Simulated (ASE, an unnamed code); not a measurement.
# Electronic structure of random hcp alloy of Co and Ru (216 atoms)

Aim: energy and forces of random hcp alloy of Co and Ru (216 atoms) at a fixed geometry.

Program: the unnamed code. Level of theory: Kohn-Sham DFT, PBEsol, PAW (set soft_2), localised support functions (medium). Results are calculated unless marked as measured.

## 1. Starting point

The cell holds 216 atoms: 70 Co and 146 Ru. Its edges and angles: a = 15.849 Å, b = 15.849 Å, c = 12.639 Å, α = 90.0°, β = 90.0°, γ = 120.0°. It derives from Co (hcp) and Ru, repeated 6×6×3. Hcp Co, 6 x 6 x 3 conventional cells, 146 of 216 Co sites given to Ru at random (x = 0.676), lattice by Vegard's rule (a = 2.642 Å, c = 4.213 Å); every coordinate displaced by a Gaussian of 0.02 Å.

What the set-up can't give: The host structure and its lattice constant were typed by rule, without a check against the phase diagram.

## 2. Support functions medium

The electrons are solved once, with the atoms held.

input.yaml reads:

```yaml
crystal:
  lattice:
    - [15.849, 0.0, 0.0]
    - [-7.9245, 13.72564, 0.0]
    - [0.0, 0.0, 12.639]
  atoms:
    - { symbol: Co, position: [0.00294, 0.00201, 0.99851], spin: 1.7 }
    - { symbol: Ru, position: [0.05578, 0.11239, 0.16605] }
    - { symbol: Ru, position: [0.99901, 0.99949, 0.33235] }
    - { symbol: Co, position: [0.05727, 0.11326, 0.50006], spin: 1.7 }
    - { symbol: Co, position: [0.99922, 0.99696, 0.66778], spin: 1.7 }
    - { symbol: Co, position: [0.05668, 0.11127, 0.83356], spin: 1.7 }
    - { symbol: Ru, position: [0.00252, 0.16615, 0.00077] }
    - { symbol: Ru, position: [0.05615, 0.27599, 0.16571] }
    - { symbol: Co, position: [0.99839, 0.16633, 0.33273], spin: 1.7 }
    - { symbol: Ru, position: [0.05803, 0.28032, 0.50027] }
    - { symbol: Co, position: [0.00056, 0.16716, 0.66819], spin: 1.7 }
    - { symbol: Ru, position: [0.05505, 0.27975, 0.83457] }
    - { symbol: Co, position: [0.99991, 0.33443, 0.9978], spin: 1.7 }
    - { symbol: Co, position: [0.05571, 0.44566, 0.16585], spin: 1.7 }
    - { symbol: Ru, position: [0.00107, 0.33423, 0.33165] }
    - { symbol: Ru, position: [0.05633, 0.44675, 0.49803] }
    - { symbol: Ru, position: [0.00037, 0.33435, 0.66583] }
    - { symbol: Co, position: [0.05771, 0.44733, 0.83377], spin: 1.7 }
    - { symbol: Ru, position: [0.99967, 0.49907, 0.99972] }
    - { symbol: Ru, position: [0.05461, 0.60805, 0.16621] }
    - { symbol: Co, position: [0.9991, 0.49889, 0.32948], spin: 1.7 }
    - { symbol: Co, position: [0.05788, 0.61277, 0.49943], spin: 1.7 }
    - { symbol: Ru, position: [0.0005, 0.50037, 0.66792] }
    - { symbol: Ru, position: [0.05588, 0.61167, 0.83349] }
    - { symbol: Ru, position: [0.99834, 0.6654, 0.00015] }
    - { symbol: Co, position: [0.05385, 0.77836, 0.16769], spin: 1.7 }
    - { symbol: Ru, position: [0.00023, 0.66646, 0.33227] }
    - { symbol: Ru, position: [0.05453, 0.77964, 0.50125] }
    - { symbol: Ru, position: [0.99675, 0.66336, 0.66798] }
    - { symbol: Ru, position: [0.05697, 0.7796, 0.83269] }
    - { symbol: Co, position: [0.99985, 0.83265, 0.9983], spin: 1.7 }
    - { symbol: Co, position: [0.05378, 0.94365, 0.16791], spin: 1.7 }
    [... 178 atom lines left out ...]
    - { symbol: Ru, position: [0.83325, 0.83485, 0.99935] }
    - { symbol: Ru, position: [0.88916, 0.94231, 0.16676] }
    - { symbol: Co, position: [0.83285, 0.8352, 0.33153], spin: 1.7 }
    - { symbol: Ru, position: [0.88801, 0.9435, 0.50083] }
    - { symbol: Co, position: [0.83173, 0.83166, 0.6669], spin: 1.7 }
    - { symbol: Ru, position: [0.88949, 0.94704, 0.83755] }
magnetization:
  spin_polarized: true
kpoints:
  mp_grid: { grid: [1, 1, 2] }
hamiltonian:
  xc: pbesol
scf:
  occupations: { method: cold, width: 0.15 }
  eigensolver: { kind: { support_functions: { accuracy: medium } } }
  max_iter: 150
output:
  forces: true
  stress: true
  eigenvalues: true
  write_density: true
  write_potential: true
  volumetric_format: npy
```

Command:

```
$ dft run input.yaml --threads 32 --pin off --max-ram 143360MiB --backend cuda --events-out ev --progress --plain --runs-dir out
```

Numbers of over 12 decimals in the logs are rounded to 6 here.

Output:

```text
Warning: scf.eigensolver.kind.support_functions: disabling space-group detection — the functions' gradient is summed over unrotated k-points, so no spatial operation reduces the k-mesh or symmetrises the density; time reversal is kept, so that k and −k are solved as one point where they differ and the mesh holds both, and exact exchange and, on two spinor components, a DFT+U term hold to it where the run has them: [...]
Warning: no check for spin states of lower energy is made in this run (scf.lower_state_search: light). The run can end over another state (by tenths of an eV in cells tried, by over 1 eV under hybrids) or in an unstable one: set starting moments, hold other totals of two channels (2 μB apart; [...]
settings of this run that can trade accuracy for cost: scf.eigensolver.kind.support_functions [...]
Engine: dft, aarch64-unknown-linux-gnu
Pseudopotentials: kind: paw
Pseudopotential: Co, paw, valence charge 17, recommended cutoff 420 eV (normal), Co.paw
Pseudopotential: Ru, paw, valence charge 16, recommended cutoff 420 eV (normal), Ru.paw
[... 3 lines on functional and potentials left out ...]
device memory: the entry about to start is reckoned to put 14.9 GiB on a device that reports 182.5 GiB free
GPU FFT provider: cuFFT
GPU libraries: cuBLAS 13.8.1, cuFFT 12.4.0, cuSOLVER 12.3.2
GPU matrix products: emulated (plane waves: as basis.precision tells), large ones in fixed point in workspaces of 1.00 GiB
Crystal: 216 atoms, lattice volume = 2749.459 Å³
Basis set: ecut = 420 eV, 53701 PW (Γ), exchange–correlation on 216×216×180 points (8 copies of the dense FFT grid, shifted against one another)
Bands: 2187, of which v1, the nominal top of the filled ones, is band 1763 counted from 1 (1762 counted from 0)
Symmetry: 1 space group operations
k-points: 2
[... 7 lines on functional and potentials left out ...]
Initial density: superposition of atomic densities (chi_scale 0.1, normalization cell)
Starting moments: Σ|m| = 119 μB on 70 of 216 sites
Other spin states: not tried
Initial wavefunctions: pseudopotential atomic-orbital guess
GPU buffer pool allocated for 1049760 grid points (all kernels)
Eigensolver: Support functions (medium, 72×72×60 points, laid for a spacing of at most 0.220337 Å, radius 3.625008 Å, 2 species' potentials softened for the grid, 1 wholly corrected for its errors in the mean over positions, 2 with the egg-box correction, energy correction by stochastic trace)
Functional: x = pbesol(κ = 0.804, μ = 0.123457), c = pbesol(β = 0.046)
SCF iter   1: F=—  HF=-1205923.796338 eV  |F-HF|=—  |Δ(HF+E_count)|=         —  Δρ=2.35e-1 (↑9.56e-2 ↓2.35e-1)  dr2=3.80e3  dr2_m=1.98e2  M=27.292 μB ∫|m|=33.027 μB  β_m=0.30  ethr=1.00e-1
preconditioner: auto → Kerker (q_TF=auto, 2.844 Å⁻¹)  [metal: Δε(μ)=0.005 eV  Ē_g=6.556 eV  σ=0.150 eV  W_gap=0.02  n_scr=1072 (ndim 8)  ℏωp=30.0 eV  f_vac=0.000  D(μ)=180.53/eV (n_scr^D=1878)]
spin=Collinear: Kerker preconditioning applied to the charge; magnetization (m = ρ↑ − ρ↓) channel mixes plain (no charge-response kernel on spin).
SCF iter   2: F=—  HF=-1205889.389581 eV  |F-HF|=—  |Δ(HF+E_count)|=    3.44e1  S|Δr|=    0.00e0  Δρ=1.94e-1 (↑1.92e-1 ↓1.94e-1)  dr2=3.11e3  dr2_m=2.13e0  M=88.440 μB ∫|m|=95.505 μB  β_m=0.30  ethr=1.00e-1
Mixer restart at iter 2: flushing history
SCF iter   3: F=—  HF=-1205956.190609 eV  |F-HF|=—  |Δ(HF+E_count)|=    6.68e1  S|Δr|=    0.00e0  Δρ=2.53e-1 (↑1.22e-1 ↓2.53e-1)  dr2=4.29e3  dr2_m=1.28e2  M=18.633 μB ∫|m|=24.575 μB  β_m=0.30  ethr=8.82e-2  κ⁻¹=1.0e0(r=1)
SCF iter   4: F=—  HF=-1205716.764489 eV  |F-HF|=—  |Δ(HF+E_count)|=    2.39e2  S|Δr|=    0.00e0  Δρ=4.64e-2 (↑3.52e-2 ↓4.64e-2)  dr2=3.60e2  dr2_m=2.77e0  M=55.401 μB ∫|m|=61.202 μB  β_m=0.30  ethr=8.82e-2  κ⁻¹=1.5e-3(r=2)
SCF iter   5: F=—  HF=-1205703.660967 eV  |F-HF|=—  |Δ(HF+E_count)|=    1.31e1  S|Δr|=    0.00e0  Δρ=3.87e-2 (↑2.53e-2 ↓3.87e-2)  dr2=1.63e2  dr2_m=2.97e0  M=61.025 μB ∫|m|=66.640 μB  β_m=0.30  ethr=1.02e-2  κ⁻¹=6.0e-4(r=3)
SCF iter   6: F=—  HF=-1205697.396931 eV  |F-HF|=—  |Δ(HF+E_count)|=    6.26e0  S|Δr|=    0.00e0  Δρ=6.14e-2 (↑2.49e-2 ↓6.14e-2)  dr2=2.24e2  dr2_m=1.24e1  M=79.708 μB ∫|m|=85.670 μB  β_m=1.00  ethr=4.62e-3  κ⁻¹=3.3e-4(r=4)
SCF iter   7: F=—  HF=-1205691.582875 eV  |F-HF|=—  |Δ(HF+E_count)|=    5.81e0  S|Δr|=    0.00e0  Δρ=2.61e-2 (↑1.77e-2 ↓2.61e-2)  dr2=5.57e1  dr2_m=7.97e-1  M=80.279 μB ∫|m|=88.056 μB  β_m=0.30  ethr=4.62e-3  κ⁻¹=2.6e-4(r=5)
SCF iter   8: F=—  HF=-1205691.550801 eV  |F-HF|=—  |Δ(HF+E_count)|=   3.21e-2  S|Δr|=    0.00e0  Δρ=1.08e-2 (↑7.54e-3 ↓1.08e-2)  dr2=5.97e0  dr2_m=3.30e-1  M=80.718 μB ∫|m|=88.968 μB  β_m=1.20  ethr=1.58e-3
Mixer restart at iter 8: flushing history
spin-set hold released at iteration 8 (site moments contracting): the magnetisation degrees of freedom join the quasi-Newton model from the next iteration; the mixer history was flushed
[...]
SCF iter  33: F=—  HF=-1205693.408037 eV  |F-HF|=—  |Δ(HF+E_count)|=   7.06e-3  S|Δr|=    0.00e0  Δρ=2.25e-5 (↑1.54e-5 ↓2.25e-5)  dr2=2.24e-5  dr2_m=4.40e-6  M=88.706 μB ∫|m|=100.771 μB  β_m=1.20  ethr=7.60e-10  κ⁻¹=3.3e-3(r=8)
SCF iter  34: F=—  HF=-1205693.414654 eV  |F-HF|=—  |Δ(HF+E_count)|=   6.62e-3  S|Δr|=    0.00e0  Δρ=1.49e-5 (↑1.25e-5 ↓1.49e-5)  dr2=9.55e-6  dr2_m=2.20e-6  M=88.713 μB ∫|m|=100.780 μB  β_m=1.20  ethr=6.35e-10  κ⁻¹=1.6e-3(r=8)
SCF iter  35: F=—  HF=-1205693.420868 eV  |F-HF|=—  |Δ(HF+E_count)|=   6.21e-3  S|Δr|=    0.00e0  Δρ=1.19e-5 (↑9.58e-6 ↓1.19e-5)  dr2=4.50e-6  dr2_m=1.71e-6  M=88.710 μB ∫|m|=100.776 μB  β_m=1.20  ethr=2.71e-10  κ⁻¹=1.8e-3(r=8)
SCF iter  36: F=—  HF=-1205693.426714 eV  |F-HF|=—  |Δ(HF+E_count)|=   5.85e-3  S|Δr|=    0.00e0  Δρ=8.43e-6 (↑8.43e-6 ↓8.06e-6)  dr2=1.29e-6  dr2_m=1.24e-6  M=88.708 μB ∫|m|=100.775 μB  β_m=1.20  ethr=1.28e-10  κ⁻¹=5.4e-3(r=8)
SCF iter  37: F=—  HF=-1205693.432229 eV  |F-HF|=—  |Δ(HF+E_count)|=   5.52e-3  S|Δr|=    0.00e0  Δρ=9.97e-6 (↑5.80e-6 ↓9.97e-6)  dr2=2.67e-6  dr2_m=1.14e-6  M=88.704 μB ∫|m|=100.768 μB  β_m=1.20  ethr=3.66e-11  κ⁻¹=3.8e-3(r=8)
SCF iter  38: F=—  HF=-1205693.437451 eV  |F-HF|=—  |Δ(HF+E_count)|=   5.22e-3  S|Δr|=    0.00e0  Δρ=6.56e-6 (↑5.05e-6 ↓6.56e-6)  dr2=1.15e-6  dr2_m=6.49e-7  M=88.698 μB ∫|m|=100.761 μB  β_m=1.20  ethr=3.66e-11  κ⁻¹=4.3e-3(r=8)
SCF iter  39: F=—  HF=-1205693.442397 eV  |F-HF|=—  |Δ(HF+E_count)|=   4.95e-3  S|Δr|=    0.00e0  Δρ=7.80e-6 (↑6.61e-6 ↓7.80e-6)  dr2=1.72e-6  dr2_m=9.07e-7  M=88.696 μB ∫|m|=100.757 μB  β_m=1.20  ethr=3.26e-11  κ⁻¹=4.0e-3(r=8)
SCF iter  40: F=—  HF=-1205693.447099 eV  |F-HF|=—  |Δ(HF+E_count)|=   4.70e-3  S|Δr|=    0.00e0  Δρ=6.34e-6 (↑4.83e-6 ↓6.34e-6)  dr2=1.10e-6  dr2_m=5.48e-7  M=88.696 μB ∫|m|=100.757 μB  β_m=1.20  ethr=3.26e-11  κ⁻¹=4.7e-3(r=8)
SCF iter  41: F=—  HF=-1205693.451568 eV  |F-HF|=—  |Δ(HF+E_count)|=   4.47e-3  S|Δr|=    0.00e0  Δρ=5.86e-6 (↑3.74e-6 ↓5.86e-6)  dr2=1.14e-6  dr2_m=3.79e-7  M=88.693 μB ∫|m|=100.753 μB  β_m=1.20  ethr=3.12e-11  κ⁻¹=5.7e-3(r=8)
SCF iter  42: F=-1205693.455828 eV  HF=-1205693.455828 eV  |F-HF|=1.26e-8  |Δ(HF+E_count)|=   4.26e-3  S|Δr|=    0.00e0  Δρ=4.01e-6 (↑2.43e-6 ↓4.01e-6)  dr2=7.35e-7  dr2_m=1.12e-7  M=88.692 μB ∫|m|=100.751 μB  ethr=3.12e-11
SCF 1 converged in 42 iterations: F = -1205693.687991 eV  dr2 = 7.35e-7
  greatest PAW one-centre occupation: 1.002 electrons in one spin orbital (limit 2), on the Co atom at site 100 (counted from 0), in its partial waves of l = 1
this state was not tested for a lower state beside it, because cold or Methfessel-Paxton smearing, or corrected tetrahedra, fill the levels in a way that the test cannot read (fill_not_monotonic; see scf.lower_state_search)
SCF converged after 42 iterations
Magnetization: 88.6921 μB (1807.3461 up, 1718.6539 down)
Absolute magnetization: 100.8538 μB (∫|ρ↑−ρ↓|, with the PAW one-centre terms)
Spin contamination: not available (support functions keep no orbitals)
Per-site moments (μB) at R_I (Å): [(1.362405, 1.056857), (0.037365, 1.053414), (0.065041, 1.061701), (1.551872, 1.067739), (1.515518, 1.057576), [...]
Free energy (F): -1205693.687991 eV
Harris-Foulkes:  -1205693.687991 eV  (|F-HF|=1.26e-8)
Internal energy: -1205693.892629 eV  (E = F + TS)
E sigma→0 (E₀):  -1205693.756204 eV
Entropy (-TS):   0.204638 eV (0.947 meV/atom)
Fermi energy:    22.023551 eV
Step filling:    the computed levels leave a gap of 0.0025 eV = 0.0 smearing widths at the electron count; against every level under it full and every level over it empty, smearing changes F+E_penalty+E_count by +48.171 meV and its σ→0 estimate by -20.042 meV
--- Per-component energies (eV) ---
  E_band       = -24465.760177
  E_kinetic    = 106825.397443
  E_local      = -389173.055453  (includes V_loc(G=0)·N_el)
  E_nonlocal   = 82206.406137
  E_softening  = 0.065248  (part of E_nonlocal)
  E_grid_corr  = -0.058975  (part of E_nonlocal)
  E_hartree    = 145665.406605
  E_xc         = -38713.167958
  E_vxc        = -49173.134764  (∫ρ·V_xc dr)
  E_paw        = -600049.367686  (= ΣΔE_a)
  E_vpaw       = -66481.949205  (= ΣTr[D̂ρ^β])
  E_aug_tail   = -0.028180  (compensation charges beyond the density's cutoff)
  E_ewald      = -512505.421933
  E_core_change = 50.170560  (= ΣΔE_core)
  E_smearing   = 0.204638  (= −TS)
  E_closure    = -0.000000  (closes the sum)
  E_support_correction = -0.232164  (second-order, or where that is not computed along the SCF)
  E_support_correction_error = 2.3e-2  (of E_support_correction; not in F)
  Σ components = -1205693.687991   (vs F -1205693.687991, Δ=0.00e0)
--- Forces (eV/Å), atoms counted from 1 ---
[... 216 lines of forces left out ...]
  max |Σ_I F_I| component: 3.45e-2 eV/Å
--- Stress (GPa, compression-positive) ---
       -4.563885       0.037569       0.157790
        0.037569      -4.449517       0.079396
        0.157790       0.079396      -8.347444
  P = ⅓ Tr σ = -5.7869 GPa (-57.869 kbar)
--- Band table (eV) ---
[... left out ...]
```

Wall time 72 s (1 × NVIDIA GB200 with 32 threads of Arm Neoverse V2, shared host); peak memory 1.9 GiB.

That memory is the host's; the program planned up to 14.9 GiB on the GPU. Forces of this run were stored rounded, and per-atom blocks of the log weren't kept.

The program notes that the band table was not solved further than the SCF left it, lower spin states were not checked, the stability of the SCF solution was not settled and it switched symmetry off.

Numbers from this run:

| Property | Result |
| --- | --- |
| free energy | -1205693.6880 eV |
| free energy per atom | -5581.9152 eV/atom |
| SCF cycles | 42 |
| pressure | -5.787 GPa |
| r.m.s. force component | 0.3961 eV/Å |
| longest force | 1.463 eV/Å |
| Fermi energy | 22.02 eV |
| levels partly filled by over 2 per cent | 117 |
| total moment | 88.69 μB |
| absolute moment | 100.9 μB |

Length of the force by element:

| element | coordination | atoms | mean length of the force (eV/Å) | spread | least | most |
| --- | --- | --- | --- | --- | --- | --- |
| Co | all | 70 | 0.397 | 0.158 | 0.145 | 0.912 |
| Ru | all | 146 | 0.711 | 0.321 | 0.0986 | 1.46 |

Magnetic moments by element:

| element | coordination | atoms | mean moment (μB) | spread | least | most |
| --- | --- | --- | --- | --- | --- | --- |
| Co | all | 70 | 1.23 | 0.209 | 0.613 | 1.61 |
| Ru | all | 146 | 0.0428 | 0.0376 | -0.0346 | 0.175 |

The levels nearest the highest filled one (over half full), pooled over k-points and spins:

| level less the highest filled one (eV) | occupation |
| --- | --- |
| -0.0076 | 0.55 |
| -0.0048 | 0.536 |
| -0.0035 | 0.53 |
| -0.0028 | 0.526 |
| -8.0e-4 | 0.516 |
| 0 | 0.512 |
| 0.0034 | 0.495 |
| 0.0043 | 0.491 |
| 0.0069 | 0.478 |
| 0.0077 | 0.474 |
| 0.0118 | 0.454 |
| 0.0125 | 0.451 |

The cell holds a total moment of 88.7 μB; no search proves this magnetic order the lowest.

## 3. Structure statistics

Bonds and neighbours are counted at the geometry of the runs.

Density 11.4 g/cm³, 12.73 Å³ an atom.

g(r), total and by pair (bins of 0.2 Å):

| r (Å) | total | Ru-Ru | Ru-Co | Co-Co |
| --- | --- | --- | --- | --- |
| 2.50 | 2.42 | 2.36 | 2.48 | 2.44 |
| 2.70 | 6.41 | 6.29 | 6.72 | 5.66 |
| 2.90 | 0.00 | 0.00 | 0.00 | 0.00 |
| 3.10 | 0.00 | 0.00 | 0.00 | 0.00 |
| 3.30 | 0.00 | 0.00 | 0.00 | 0.00 |
| 3.50 | 0.00 | 0.00 | 0.00 | 0.00 |
| 3.70 | 2.21 | 2.13 | 2.38 | 1.86 |
| 3.90 | 0.00 | 0.00 | 0.00 | 0.00 |
| 4.10 | 0.18 | 0.17 | 0.18 | 0.20 |
| 4.30 | 0.39 | 0.41 | 0.37 | 0.40 |
| 4.50 | 3.96 | 4.00 | 3.93 | 3.95 |
| 4.70 | 0.42 | 0.41 | 0.41 | 0.55 |
| 4.90 | 2.05 | 2.15 | 1.86 | 2.47 |
| 5.10 | 0.40 | 0.39 | 0.44 | 0.32 |
| 5.30 | 1.09 | 1.07 | 1.13 | 1.01 |
| 5.50 | 0.00 | 0.00 | 0.00 | 0.00 |
| 5.70 | 0.00 | 0.00 | 0.00 | 0.00 |
| 5.90 | 1.75 | 1.73 | 1.80 | 1.65 |
| 6.10 | 0.39 | 0.38 | 0.43 | 0.26 |
| 6.30 | 1.21 | 1.19 | 1.23 | 1.20 |
| 6.50 | 1.42 | 1.41 | 1.46 | 1.35 |
| 6.70 | 1.25 | 1.26 | 1.23 | 1.31 |
| 6.90 | 2.10 | 2.16 | 2.03 | 2.15 |
| 7.10 | 1.08 | 1.05 | 1.11 | 1.14 |
| 7.30 | 0.00 | 0.00 | 0.00 | 0.01 |
| 7.50 | 1.08 | 1.08 | 1.07 | 1.10 |
| 7.70 | 0.00 | 0.00 | 0.00 | 0.00 |
| 7.90 | 0.97 | 0.96 | 0.98 | 0.94 |

Neighbours by pair of elements; one cutoff, the widest of the pairs' first minima of g(r), serves all pairs of this metal:

| pair A-B | cutoff (Å) | bonds | mean length (Å) | spread (Å) | shortest (Å) | B about A | A about B |
| --- | --- | --- | --- | --- | --- | --- | --- |
| Ru-Ru | 3.08 | 580 | 2.62 | 0.034 | 2.52 | 7.95 | 7.95 |
| Ru-Co | 3.08 | 592 | 2.62 | 0.035 | 2.52 | 4.05 | 8.46 |
| Co-Co | 3.08 | 124 | 2.62 | 0.037 | 2.52 | 3.54 | 3.54 |

How many atoms have how many bonded neighbours:

| element | mean | 12 |
| --- | --- | --- |
| Co | 12 | 70 |
| Ru | 12 | 146 |

For some of the pairs, g(r) has its first main peak near 2.62 Å (Ru-Ru), 2.62 Å (Ru-Co) and 2.62 Å (Co-Co). Counting bonds as in the table, all Co atoms have 12 and all Ru atoms have 12 bonded neighbours.

The surroundings of Ru63, picked at random, nearest first, numbered as they follow in the input and with coordinates relative to it.

| atom | x | y | z | distance (Å) | bonds | moment (μB) | Fx | Fy | Fz (eV/Å) |
| --- | --- | --- | --- | --- | --- | --- | --- | --- | --- |
| Ru63 | 0.00 | 0.00 | 0.00 | 0.00 | 12 | 0.00 | 0.37 | -0.98 | 0.37 |
| Ru62 | 0.04 | 1.50 | -2.09 | 2.57 | 12 | 0.08 | 0.16 | 0.86 | -0.29 |
| Co22 | -1.27 | -0.76 | 2.11 | 2.58 | 12 | 1.14 | -0.21 | -0.30 | 0.07 |
| Ru56 | 1.36 | -0.78 | -2.07 | 2.59 | 12 | 0.05 | 0.29 | -0.10 | -0.25 |
| Ru20 | -1.28 | -0.82 | -2.10 | 2.59 | 12 | 0.00 | 0.22 | 0.47 | 0.24 |
| Ru69 | -1.29 | 2.26 | 0.04 | 2.61 | 12 | -0.03 | -0.18 | 0.72 | -0.24 |
| Ru27 | -2.61 | -0.02 | 0.00 | 2.61 | 12 | 0.07 | -0.29 | -0.21 | 0.24 |
| Ru64 | 0.00 | 1.54 | 2.14 | 2.63 | 12 | 0.01 | 0.15 | 0.05 | 0.20 |
| Co58 | 1.35 | -0.79 | 2.13 | 2.64 | 12 | 1.17 | -0.08 | 0.25 | -0.15 |
| Ru105 | 1.36 | 2.28 | 0.04 | 2.66 | 12 | 0.06 | -0.04 | 0.38 | -0.39 |
| Co21 | -1.30 | -2.32 | -0.04 | 2.66 | 12 | 1.22 | 0.23 | 0.00 | 0.41 |
| Co57 | 1.37 | -2.32 | 0.00 | 2.69 | 12 | 1.20 | -0.39 | 0.32 | 0.11 |
| Ru99 | 2.70 | -0.04 | 0.02 | 2.70 | 12 | 0.09 | -0.39 | 0.28 | 0.00 |

The column of bonds counts only the pairs Ru-Ru within 3.08 Å, Ru-Co within 3.08 Å, Co-Co within 3.08 Å; other neighbours, such as metal atoms beside each other in a compound, aren't counted, and periodic images can show an atom twice.

## 4. What came out

| Property | Result |
| --- | --- |
| free energy per atom | -5581.9152 eV/atom |
| density | 11.4 g/cm³ |
| pressure | -5.787 GPa |
| r.m.s. force component | 0.3961 eV/Å |
| wall time of the 1 DFT run | 72 s |

**Reading.** 117 levels are partly filled, by over 2 % (on the run's k-points), as in a metal. The cell holds a total moment of 88.7 μB; no search proves this magnetic order the lowest. Counting bonds as in the table, all Co atoms have 12 and all Ru atoms have 12 bonded neighbours.

What to keep in mind: The geometry was built by rule, was displaced at random and isn't relaxed at this level: its force components are 0.40 eV/Å r.m.s. The run was spin polarised, started with 70 parallel moments, ending at 88.7 μB in the cell; that starting order needn't be the real material's, and it bears on forces, charges and levels. The stress is far from hydrostatic: its diagonal is -4.6, -4.4, -8.3 GPa, compression counted positive. Lower spin states were not checked. The pressure of -5.8 GPa means that a free cell would contract at this level.

[Logs are printed without paths, hosts, clocks, repeated set-up lines and the standing remarks that a program may print on its own settings, such as how far it seeks lower states.]

[Hosts, paths, dates, database ids (printed as entryN), source tags and the programs' standing remarks are cut or masked in the printed files.]
